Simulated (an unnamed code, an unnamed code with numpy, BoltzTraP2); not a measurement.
# Band extrema and thermoelectric coefficients of KScSe2 (invented, chalcopyrite type), part 3 of 3

Aim: where do the bands of KScSe2 (invented, chalcopyrite type) have their extrema, how heavy are electrons and holes, and what Seebeck coefficient follows?

unnamed code; DFT PBEsol, scalar-relativistic, plane waves, PAW.

So far. Step 6 (Bands over the whole zone): On this path the gap is indirect, 2.56 eV, with the valence top between M and S and the conduction bottom at Γ. The least direct gap is 2.79 eV. Step 9 (Effective masses): The refined gap is 2.556 eV, within a few meV of the value on the ground-state mesh.

## Step 10: Transport from the interpolated bands

Boltzmann transport with one relaxation time: doping only moves the chemical potential, and τ drops out of the Seebeck and Hall coefficients.

This step: DFT PBEsol, scalar-relativistic, plane waves, PAW (unnamed code with numpy post-processing).

Numbers from this step:

- hole density-of-states mass at 300 K: 4.68 m_e, all valleys
- electron density-of-states mass at 300 K: 2.04 m_e, all valleys; rough where light
- gap used: 2.556 eV

Rigid bands, constant relaxation time; rows that the mesh does not resolve are left out; y agrees with x. Transport, by row, the first 40 of 48 rows:

| T (K) | doping (cm^-3, + holes) | mu - E_VBM (eV) | S x (uV/K) | S z (uV/K) | sigma/tau x (1/(Ω m s)) | sigma/tau z (1/(Ω m s)) | kappa_e/tau x (W/(m K s)) | kappa_e/tau z (W/(m K s)) | S² sigma/tau x (W/(m K² s)) | S² sigma/tau z (W/(m K² s)) | R_H, B along z (cm³/C) | Lorenz number (1e-8 V²/K²) | conductivity mass (m_e) | minority/majority carriers | mean S with tau ~ 1/DOS (uV/K) |
| --- | --- | --- | --- | --- | --- | --- | --- | --- | --- | --- | --- | --- | --- | --- | --- |
| 300 | -1.00e21 | 2.678 | -99.5 | -77.1 | 7.60e18 | 7.04e18 | 5.29e13 | 4.63e13 | 7.52e10 | 4.18e10 | -0.00619 | 2.28 | 3.8 | 2.60e-46 | 12.6 |
| 300 | -3.00e20 | 2.618 | -142 | -122.9 | 2.94e18 | 3.17e18 | 2.05e13 | 1.90e13 | 5.93e10 | 4.78e10 | -0.0215 | 2.21 | 2.8 | 8.80e-45 | -56.9 |
| 300 | -1.00e20 | 2.574 | -208.2 | -193.9 | 1.09e18 | 1.23e18 | 7.10e12 | 6.80e12 | 4.72e10 | 4.64e10 | -0.0645 | 2.05 | 2.48 | 1.40e-43 | -132.1 |
| 300 | -3.00e19 | 2.536 | -300.2 | -287.9 | 3.41e17 | 3.93e17 | 2.13e12 | 2.08e12 | 3.07e10 | 3.26e10 | -0.215 | 1.97 | 2.36 | 2.10e-42 | -226.2 |
| 300 | -1.00e19 | 2.506 | -391.3 | -379.5 | 1.15e17 | 1.33e17 | 7.09e11 | 6.95e11 | 1.76e10 | 1.92e10 | -0.643 | 1.94 | 2.32 | 2.00e-41 | -317.7 |
| 300 | -3.00e18 | 2.474 | -493.8 | -482.2 | 3.47e16 | 4.03e16 | 2.13e11 | 2.09e11 | 8.46e9 | 9.36e9 | -2.14 | 1.93 | 2.31 | 2.30e-40 | -420.3 |
| 300 | -1.00e18 | 2.445 | -588.1 | -576.6 | 1.16e16 | 1.34e16 | 7.09e10 | 6.96e10 | 4.01e9 | 4.47e9 | -6.43 | 1.92 | 2.31 | 2.10e-39 | -514.6 |
| 300 | -1.00e17 | 2.386 | -786.4 | -774.8 | 1.16e15 | 1.34e15 | 7.09e9 | 6.97e9 | 7.17e8 | 8.08e8 | -64.3 | 1.92 | 2.31 | 2.10e-37 | -712.9 |
| 300 | 1.00e17 | 0.2027 | 865.6 | 856.2 | 1.61e15 | 1.58e15 | 7.80e9 | 6.20e9 | 1.21e9 | 1.16e9 | 24.7 | 1.51 | 1.76 | 2.10e-37 | 824.1 |
| 300 | 1.00e18 | 0.1431 | 667.2 | 657.8 | 1.61e16 | 1.58e16 | 7.80e10 | 6.21e10 | 7.18e9 | 6.83e9 | 2.47 | 1.51 | 1.76 | 2.10e-39 | 625.7 |
| 300 | 3.00e18 | 0.1146 | 572.6 | 563.2 | 4.84e16 | 4.73e16 | 2.34e11 | 1.86e11 | 1.59e10 | 1.50e10 | 0.824 | 1.51 | 1.76 | 2.30e-40 | 531 |
| 300 | 1.00e19 | 0.0832 | 469 | 459.5 | 1.61e17 | 1.58e17 | 7.81e11 | 6.22e11 | 3.54e10 | 3.33e10 | 0.247 | 1.52 | 1.76 | 2.10e-41 | 427.4 |
| 300 | 3.00e19 | 0.0541 | 375 | 365 | 4.81e17 | 4.71e17 | 2.35e12 | 1.87e12 | 6.77e10 | 6.27e10 | 0.0825 | 1.53 | 1.77 | 2.30e-42 | 333.1 |
| 300 | 1.00e20 | 0.0202 | 273.4 | 262 | 1.58e18 | 1.54e18 | 7.90e12 | 6.29e12 | 1.18e11 | 1.06e11 | 0.0249 | 1.56 | 1.79 | 1.80e-43 | 230.6 |
| 300 | 3.00e20 | -0.0159 | 185 | 170.7 | 4.59e18 | 4.40e18 | 2.41e13 | 1.91e13 | 1.57e11 | 1.28e11 | 0.0085 | 1.65 | 1.87 | 1.50e-44 | 139.6 |
| 300 | 1.00e21 | -0.0715 | 102.4 | 82.7 | 1.36e19 | 1.19e19 | 7.89e13 | 5.74e13 | 1.43e11 | 8.15e10 | 0.00272 | 1.83 | 2.16 | 5.30e-46 | 49.8 |
| 600 | -1.00e21 | 2.63 | -178.2 | -149.8 | 5.58e18 | 4.85e18 | 6.08e13 | 4.71e13 | 1.77e11 | 1.09e11 | -0.00583 | 1.76 | 5.28 | 6.20e-23 | -58.8 |
| 600 | -3.00e20 | 2.554 | -257.9 | -229.3 | 1.96e18 | 1.84e18 | 2.19e13 | 1.74e13 | 1.30e11 | 9.68e10 | -0.0221 | 1.77 | 4.41 | 8.80e-22 | -144.2 |
| 600 | -1.00e20 | 2.493 | -342.8 | -314.6 | 6.92e17 | 6.71e17 | 7.80e12 | 6.22e12 | 8.14e10 | 6.64e10 | -0.0681 | 1.77 | 4.11 | 8.70e-21 | -232.3 |
| 600 | -3.00e19 | 2.429 | -442.7 | -414.7 | 2.12e17 | 2.08e17 | 2.40e12 | 1.92e12 | 4.16e10 | 3.58e10 | -0.229 | 1.77 | 4 | 1.00e-19 | -333.4 |
| 600 | -1.00e19 | 2.371 | -536.2 | -508.3 | 7.13e16 | 7.01e16 | 8.05e11 | 6.44e11 | 2.05e10 | 1.81e10 | -0.688 | 1.77 | 3.97 | 9.20e-19 | -427.3 |
| 600 | -3.00e18 | 2.309 | -639.5 | -611.7 | 2.14e16 | 2.11e16 | 2.42e11 | 1.94e11 | 8.77e9 | 7.90e9 | -2.3 | 1.77 | 3.96 | 1.00e-17 | -530.8 |
| 600 | -1.00e18 | 2.252 | -734.1 | -706.2 | 7.16e15 | 7.04e15 | 8.08e10 | 6.46e10 | 3.86e9 | 3.51e9 | -6.89 | 1.77 | 3.96 | 9.20e-17 | -625.4 |
| 600 | -1.00e17 | 2.133 | -932.5 | -904.6 | 7.16e14 | 7.05e14 | 8.08e9 | 6.46e9 | 6.22e8 | 5.77e8 | -68.9 | 1.77 | 3.96 | 9.20e-15 | -823.8 |
| 600 | 1.00e17 | 0.462 | 949.5 | 921.9 | 1.21e15 | 1.02e15 | 9.09e9 | 5.20e9 | 1.09e9 | 8.66e8 | 26.1 | 1.13 | 2.46 | 9.20e-15 | 893.6 |
| 600 | 1.00e18 | 0.3429 | 751.1 | 723.5 | 1.21e16 | 1.02e16 | 9.09e10 | 5.20e10 | 6.83e9 | 5.33e9 | 2.61 | 1.13 | 2.46 | 9.20e-17 | 695.2 |
| 600 | 3.00e18 | 0.2861 | 656.5 | 628.8 | 3.63e16 | 3.05e16 | 2.73e11 | 1.56e11 | 1.56e10 | 1.21e10 | 0.869 | 1.13 | 2.46 | 1.00e-17 | 600.5 |
| 600 | 1.00e19 | 0.2236 | 552.8 | 525.1 | 1.21e17 | 1.02e17 | 9.09e11 | 5.19e11 | 3.69e10 | 2.80e10 | 0.261 | 1.13 | 2.46 | 9.20e-19 | 496.8 |
| 600 | 3.00e19 | 0.1664 | 458.4 | 430.5 | 3.62e17 | 3.03e17 | 2.72e12 | 1.55e12 | 7.60e10 | 5.62e10 | 0.0869 | 1.14 | 2.47 | 1.00e-19 | 402.2 |
| 600 | 1.00e20 | 0.1026 | 355.4 | 327.1 | 1.19e18 | 9.94e17 | 9.01e12 | 5.13e12 | 1.51e11 | 1.06e11 | 0.026 | 1.14 | 2.5 | 8.80e-21 | 298.9 |
| 600 | 3.00e20 | 0.0414 | 263 | 233.3 | 3.48e18 | 2.84e18 | 2.65e13 | 1.50e13 | 2.41e11 | 1.55e11 | 0.00864 | 1.16 | 2.59 | 9.00e-22 | 205.4 |
| 600 | 1.00e21 | -0.0351 | 166.6 | 132.5 | 1.05e19 | 7.98e18 | 8.21e13 | 4.47e13 | 2.92e11 | 1.40e11 | 0.00249 | 1.2 | 2.92 | 6.20e-23 | 106.1 |
| 900 | -1.00e21 | 2.568 | -232.7 | -201.9 | 4.30e18 | 3.43e18 | 6.03e13 | 3.89e13 | 2.33e11 | 1.40e11 | -0.00504 | 1.47 | 7.03 | 6.30e-15 | -123.1 |
| 900 | -3.00e20 | 2.466 | -326.7 | -295.4 | 1.40e18 | 1.17e18 | 1.97e13 | 1.31e13 | 1.50e11 | 1.02e11 | -0.0195 | 1.47 | 6.38 | 7.80e-14 | -215.8 |
| 900 | -1.00e20 | 2.379 | -417.9 | -386.5 | 4.81e17 | 4.08e17 | 6.77e12 | 4.53e12 | 8.40e10 | 6.10e10 | -0.0608 | 1.47 | 6.17 | 7.30e-13 | -307.1 |
| 900 | -3.00e19 | 2.284 | -520.3 | -489 | 1.46e17 | 1.24e17 | 2.05e12 | 1.38e12 | 3.95e10 | 2.98e10 | -0.206 | 1.46 | 6.1 | 8.20e-12 | -409.7 |
| 900 | -1.00e19 | 2.199 | -614.6 | -583.3 | 4.87e16 | 4.17e16 | 6.87e11 | 4.61e11 | 1.84e10 | 1.42e10 | -0.619 | 1.46 | 6.08 | 7.40e-11 | -504 |
| 900 | -3.00e18 | 2.106 | -718.2 | -686.9 | 1.46e16 | 1.25e16 | 2.06e11 | 1.38e11 | 7.55e9 | 5.91e9 | -2.07 | 1.46 | 6.07 | 8.20e-10 | -607.6 |
| 900 | -1.00e18 | 2.02 | -812.9 | -781.5 | 4.88e15 | 4.18e15 | 6.88e10 | 4.62e10 | 3.22e9 | 2.55e9 | -6.2 | 1.46 | 6.07 | 7.40e-9 | -702.2 |
| 900 | -1.00e17 | 1.842 | -1011 | -979.9 | 4.88e14 | 4.18e14 | 6.88e9 | 4.62e9 | 4.99e8 | 4.01e8 | -62 | 1.47 | 6.06 | 7.40e-7 | -900.6 |

Mean of the diagonal. Seebeck coefficient against p-type doping:

| p-type doping (cm^-3) | 300 K (μV/K) | 600 K (μV/K) | 900 K (μV/K) |
| --- | --- | --- | --- |
| 1.0e17 | 862 | 940 | 980 |
| 1.0e18 | 664 | 742 | 782 |
| 3.0e18 | 569 | 647 | 687 |
| 1.0e19 | 466 | 544 | 583 |
| 3.0e19 | 372 | 449 | 489 |
| 1.0e20 | 270 | 346 | 385 |
| 3.0e20 | 180 | 253 | 291 |
| 1.0e21 | 95.8 | 155 | 189 |

The density of states has structure finer than the step of the table below, so its rows give means over 0.2 eV, whole bins alone (the curve runs from -1.5 to 4.04 eV). Peaks (eV: height): -0.94: 18.1, -0.76: 16.3, -0.50: 30.5, -0.18: 19.0, 2.80: 30.3, 3.02: 25.3, 3.14: 18.8.

Table of density of states by energy, zero at the valence-band maximum; means over each step:

| energy (eV) | density of states (states/eV/cell) |
| --- | --- |
| -1.4 | 13.8 |
| -1.2 | 8.28 |
| -1.0 | 9.09 |
| -0.8 | 10.7 |
| -0.6 | 14.2 |
| -0.4 | 12.9 |
| -0.2 | 11.8 |
| 0.0 | 1.72 |
| 0.2 | 0 |
| 0.4 | 0 |
| 0.6 | 0 |
| 0.8 | 0 |
| 1.0 | 0 |
| 1.2 | 0 |
| 1.4 | 0 |
| 1.6 | 0 |
| 1.8 | 0 |
| 2.0 | 0 |
| 2.2 | 0 |
| 2.4 | 0 |
| 2.6 | 1.28 |
| 2.8 | 16.8 |
| 3.0 | 16.3 |
| 3.2 | 8.65 |
| 3.4 | 8.13 |
| 3.6 | 9.63 |
| 3.8 | 6.66 |

Settings: bands on 10×10×10 points, 657 star functions (5 a point), sums on 60×60×70; no shift of the gap.

The thermal density-of-states mass of electrons, 2.0 mₑ, differs from 1.7 mₑ from the curvature and the valley count: higher valleys or non-parabolic bands add states within kT.

## Step 11: The same bands in BoltzTraP2

BoltzTraP2 reads the same dense bands, as an independent check.

This step: DFT PBEsol, scalar-relativistic, plane waves, PAW; rigid bands, constant relaxation time (BoltzTraP2 26.3.1).

Run with:

```sh
> btp2 -vv -n 4 interpolate -m 8 -e -0.12 -E 0.12 boltztrap.boltztrap
> btp2 -vv -n 4 integrate interpolation.bt2 300:1000:300
```

Numbers of over 12 decimals in the logs are rounded to 6 here.

Output:

```text
[... loader messages cut ...]
INFO    │ successfully loaded a VASP calculation
INFO    │ Fermi energy: 0.193551
INFO    │ Number of independent second-order linear response tensors: 2
INFO    │ Nvalence (before BANDANA) = 104.0
INFO    │ BANDANA output
INFO    │ 41 0.057747 0.087244 True
INFO    │ 42 0.085852 0.093899 True
INFO    │ 43 0.085978 0.097236 True
INFO    │ 44 0.091157 0.101051 True
INFO    │ 45 0.095187 0.112240 True
INFO    │ 46 0.106124 0.120135 True
INFO    │ 47 0.112567 0.123643 True
INFO    │ 48 0.113641 0.129159 True
INFO    │ 49 0.121669 0.131688 True
INFO    │ 50 0.131833 0.146474 True
INFO    │ 51 0.132115 0.146578 True
INFO    │ 52 0.240523 0.253296 True
INFO    │ 53 0.246550 0.255439 True
INFO    │ 54 0.253096 0.263872 True
INFO    │ 55 0.254317 0.265798 True
INFO    │ 56 0.260164 0.278695 True
INFO    │ 57 0.262150 0.281674 True
INFO    │ 58 0.279250 0.301262 True
INFO    │ 59 0.285124 0.301304 True
INFO    │ 60 0.300296 0.316796 True
INFO    │ 61 0.302406 0.322247 True
INFO    │ Nvalence (after BANDANA chops off low and high lying bands) = 22.0
INFO    │ there are 102 irreducible k points in the input
INFO    │ 816 irreducible k points have been requested
INFO    │ 16 unique rotations
INFO    │ 13056 total k points in the sphere
INFO    │ 968 irreducible k points have been generated
INFO    │ the interpolation took 0.0368 s
INFO    │ about to save the results to <dir>
INFO    │ saving the results took 0.0653 s
$ btp2 -vv -n
```

Run time: 2.2 s. Hardware: 4 threads of AMD EPYC 9R45, shared host; peak memory 1.6 GiB; 2.8 s of CPU time.

Resolved: 1.6 or more steps of the interpolation mesh to the thermal or Fermi wavevector, and some 400 points in the thermal shell; interpolated between the rows of .condtens and .halltens to the stated doping; y agrees with x. Transport, by row:

| T (K) | doping (cm^-3, + holes) | mu - E_VBM (eV) | S x (uV/K) | S z (uV/K) | sigma/tau x (1/(Ω m s)) | sigma/tau z (1/(Ω m s)) | kappa_e/tau x (W/(m K s)) | kappa_e/tau z (W/(m K s)) | R_H xyz, B along z (cm³/C) | resolved by the mesh |
| --- | --- | --- | --- | --- | --- | --- | --- | --- | --- | --- |
| 300 | -1.00e21 | 2.678 | -99.5 | -77.1 | 7.61e18 | 7.02e18 | 5.27e13 | 4.63e13 | -0.00617 | yes |
| 300 | -3.00e20 | 2.618 | -142.5 | -123.3 | 2.94e18 | 3.16e18 | 2.05e13 | 1.89e13 | -0.0215 | yes |
| 300 | -1.00e20 | 2.574 | -208.1 | -194.8 | 1.09e18 | 1.23e18 | 7.14e12 | 6.78e12 | -0.0644 | yes |
| 300 | -3.00e19 | 2.536 | -299.5 | -288.4 | 3.41e17 | 3.90e17 | 2.15e12 | 2.08e12 | -0.215 | yes |
| 300 | -1.00e19 | 2.506 | -390.3 | -379.8 | 1.15e17 | 1.32e17 | 7.18e11 | 6.98e11 | -0.644 | yes |
| 300 | -1.00e18 | 2.445 | -586.9 | -576.7 | 1.16e16 | 1.33e16 | 7.17e10 | 7.00e10 | -6.43 | yes |
| 300 | 1.00e18 | 0.1435 | 664.9 | 658.6 | 1.62e16 | 1.55e16 | 7.98e10 | 6.20e10 | 2.52 | yes |
| 300 | 1.00e19 | 0.0837 | 466.8 | 460.3 | 1.62e17 | 1.55e17 | 8.00e11 | 6.21e11 | 0.252 | yes |
| 300 | 3.00e19 | 0.0544 | 373 | 365.9 | 4.82e17 | 4.63e17 | 2.40e12 | 1.87e12 | 0.0843 | yes |
| 300 | 1.00e20 | 0.0205 | 272 | 263 | 1.58e18 | 1.52e18 | 8.04e12 | 6.28e12 | 0.0254 | yes |
| 300 | 3.00e20 | -0.0158 | 184.6 | 171.8 | 4.57e18 | 4.36e18 | 2.43e13 | 1.90e13 | 0.00866 | yes |
| 300 | 1.00e21 | -0.0715 | 102.5 | 83.1 | 1.36e19 | 1.19e19 | 7.88e13 | 5.70e13 | 0.00275 | yes |
| 600 | -1.00e21 | 2.63 | -178.1 | -149.9 | 5.57e18 | 4.84e18 | 6.07e13 | 4.69e13 | -0.00582 | yes |
| 600 | -3.00e20 | 2.554 | -257.9 | -229.4 | 1.96e18 | 1.84e18 | 2.19e13 | 1.73e13 | -0.022 | yes |
| 600 | -1.00e20 | 2.493 | -342.7 | -314.8 | 6.92e17 | 6.69e17 | 7.81e12 | 6.20e12 | -0.068 | yes |
| 600 | -3.00e19 | 2.429 | -442.5 | -414.9 | 2.13e17 | 2.08e17 | 2.40e12 | 1.91e12 | -0.229 | yes |
| 600 | -1.00e19 | 2.371 | -536 | -508.5 | 7.14e16 | 7.00e16 | 8.06e11 | 6.42e11 | -0.688 | yes |
| 600 | -1.00e18 | 2.252 | -733.8 | -706.4 | 7.16e15 | 7.03e15 | 8.06e10 | 6.43e10 | -6.89 | yes |
| 600 | 1.00e18 | 0.3431 | 750.7 | 723.9 | 1.21e16 | 1.01e16 | 9.14e10 | 5.16e10 | 2.64 | yes |
| 600 | 1.00e19 | 0.2239 | 552.4 | 525.5 | 1.21e17 | 1.01e17 | 9.14e11 | 5.16e11 | 0.264 | yes |
| 600 | 3.00e19 | 0.1666 | 458 | 430.9 | 3.62e17 | 3.02e17 | 2.74e12 | 1.55e12 | 0.088 | yes |
| 600 | 1.00e20 | 0.1028 | 355.1 | 327.5 | 1.19e18 | 9.90e17 | 9.07e12 | 5.10e12 | 0.0264 | yes |
| 600 | 3.00e20 | 0.0415 | 262.8 | 233.6 | 3.48e18 | 2.83e18 | 2.67e13 | 1.49e13 | 0.00873 | yes |
| 600 | 1.00e21 | -0.035 | 166.6 | 132.7 | 1.05e19 | 7.97e18 | 8.22e13 | 4.45e13 | 0.00251 | yes |
| 900 | -1.00e21 | 2.568 | -232.5 | -201.9 | 4.30e18 | 3.43e18 | 6.02e13 | 3.88e13 | -0.00505 | yes |
| 900 | -3.00e20 | 2.466 | -326.5 | -295.4 | 1.40e18 | 1.17e18 | 1.97e13 | 1.30e13 | -0.0195 | yes |
| 900 | -1.00e20 | 2.379 | -417.7 | -386.5 | 4.81e17 | 4.08e17 | 6.76e12 | 4.51e12 | -0.0609 | yes |
| 900 | -3.00e19 | 2.284 | -520.2 | -489 | 1.46e17 | 1.24e17 | 2.05e12 | 1.37e12 | -0.206 | yes |
| 900 | -1.00e19 | 2.199 | -614.4 | -583.3 | 4.87e16 | 4.16e16 | 6.86e11 | 4.59e11 | -0.62 | yes |
| 900 | -1.00e18 | 2.02 | -812.6 | -781.5 | 4.88e15 | 4.17e15 | 6.83e10 | 4.59e10 | -6.21 | yes |
| 900 | 1.00e18 | 0.5682 | 791.6 | 761.7 | 9.02e15 | 6.58e15 | 7.31e10 | 4.12e10 | 2.48 | yes |
| 900 | 1.00e19 | 0.3895 | 593.2 | 563.3 | 9.02e16 | 6.57e16 | 7.32e11 | 4.12e11 | 0.247 | yes |
| 900 | 3.00e19 | 0.304 | 498.6 | 468.6 | 2.70e17 | 1.96e17 | 2.19e12 | 1.23e12 | 0.0823 | yes |
| 900 | 1.00e20 | 0.2095 | 395.2 | 365 | 8.92e17 | 6.46e17 | 7.26e12 | 4.10e12 | 0.0245 | yes |
| 900 | 3.00e20 | 0.1211 | 301.2 | 270.5 | 2.62e18 | 1.86e18 | 2.14e13 | 1.21e13 | 0.008 | yes |
| 900 | 1.00e21 | 0.0172 | 199.8 | 167.5 | 8.07e18 | 5.45e18 | 6.71e13 | 3.85e13 | 0.00218 | yes |

Where its mesh resolves the carriers it lies within 2 µV/K of the own sums, in the mean over directions.

## Step 12: Transport again, with the gap or the interpolation changed

Another number of star functions tests whether the interpolation has settled.

This step: DFT PBEsol, scalar-relativistic, plane waves, PAW (unnamed code with numpy post-processing).

Numbers from this step:

```yaml
hole_density_of_states_mass_at_300_k: 4.7 m_e, all valleys
```

Mean of the diagonal. Table of Seebeck coefficient by n-type doping:

| n-type doping (cm^-3) | 300 K (μV/K) | 600 K (μV/K) | 900 K (μV/K) |
| --- | --- | --- | --- |
| 1.0e17 | -783 | -924 | -1002 |
| 1.0e18 | -585 | -726 | -804 |
| 3.0e18 | -491 | -631 | -709 |
| 1.0e19 | -388 | -528 | -605 |
| 3.0e19 | -297 | -434 | -511 |
| 1.0e20 | -204 | -334 | -409 |
| 3.0e20 | -136 | -249 | -318 |
| 1.0e21 | -92.5 | -170 | -224 |

Mean of the diagonal. Table of Seebeck coefficient by p-type doping:

| p-type doping (cm^-3) | 300 K (μV/K) | 600 K (μV/K) | 900 K (μV/K) |
| --- | --- | --- | --- |
| 1.0e17 | 862 | 940 | 980 |
| 1.0e18 | 663 | 742 | 782 |
| 3.0e18 | 569 | 647 | 687 |
| 1.0e19 | 465 | 543 | 583 |
| 3.0e19 | 371 | 449 | 488 |
| 1.0e20 | 269 | 346 | 385 |
| 3.0e20 | 180 | 253 | 291 |
| 1.0e21 | 95.6 | 155 | 189 |

Settings: bands on 10×10×10 points, 152 star functions (1 a point), sums on 40×40×42; no shift of the gap.

For p-type 1e18 cm⁻³ at 900 K the Seebeck coefficient goes from 782 to 782 µV/K.

## Step 13: What came out

| Item | Value |
| --- | --- |
| gap | 2.556 eV, indirect |
| valence-band maximum | k = (-0.59, -0.41, 0.41) |
| conduction-band minimum | Γ |
| electron masses (mₑ) | 1.57, 1.81, 1.81 |
| hole masses (mₑ) | 0.794, 1.47, 8.69 |
| hole valleys | 4 |
| Seebeck coefficient at 300 K, n-type 1e19 cm⁻³ (x, y, z) | -391, -391, -380 µV/K |
| Seebeck coefficient at 300 K, p-type 1e19 cm⁻³ (x, y, z) | 469, 469, 460 µV/K |

KScSe2 (invented, chalcopyrite type) has an indirect gap of 2.56 eV at this level, from k = (-0.59, -0.41, 0.41) to Γ, with conductivity masses of 1.7 mₑ (from the curvature) for electrons and 1.5 mₑ for holes. The thermal electron mass at 300 K is 2.3 mₑ, far from the curvature value, so the band is not a simple parabola over kT or further valleys take part. A second conduction valley lies only 0.136 eV higher and fills at high doping or temperature. At 1e20 cm⁻³ and 300 K the power factor over τ is larger for holes, by a factor of 2.4; equal relaxation times are assumed, which favours heavy bands. BoltzTraP2 and the finer own interpolation differ by 0 µV/K in the median over 36 shared points, 1 at most. Between 1e17 and 1e18 cm⁻³ the Seebeck coefficient of holes falls by 198 µV/K, the (k/e) ln 10 = 198 µV/K a decade of a non-degenerate gas. At 300 K and 1e18 cm⁻³ the holes give a Lorenz number of 1.51e-8 V²/K², against 1.86e-8 for one parabolic band: bands that are flat along one direction or narrow against kT pull it down (1.49e-8 in two dimensions). Semilocal functionals usually give gaps that are too small, and light masses that are too light along with them. Spin–orbit coupling is left out, which can shift and split bands of the heavier elements. The structure was built on a prototype and is not known to exist; its stability against other structures was not tested.

[Launcher and loader lines and one remark on files are left out of these logs.]

[Logs are printed without paths, hosts, clocks, repeated set-up lines and the standing remarks that a program may print on its own settings, such as how far it seeks lower states.]

[Hosts, paths, dates, database ids (printed as entryN), source tags and the programs' standing remarks are cut or masked in the printed files.]
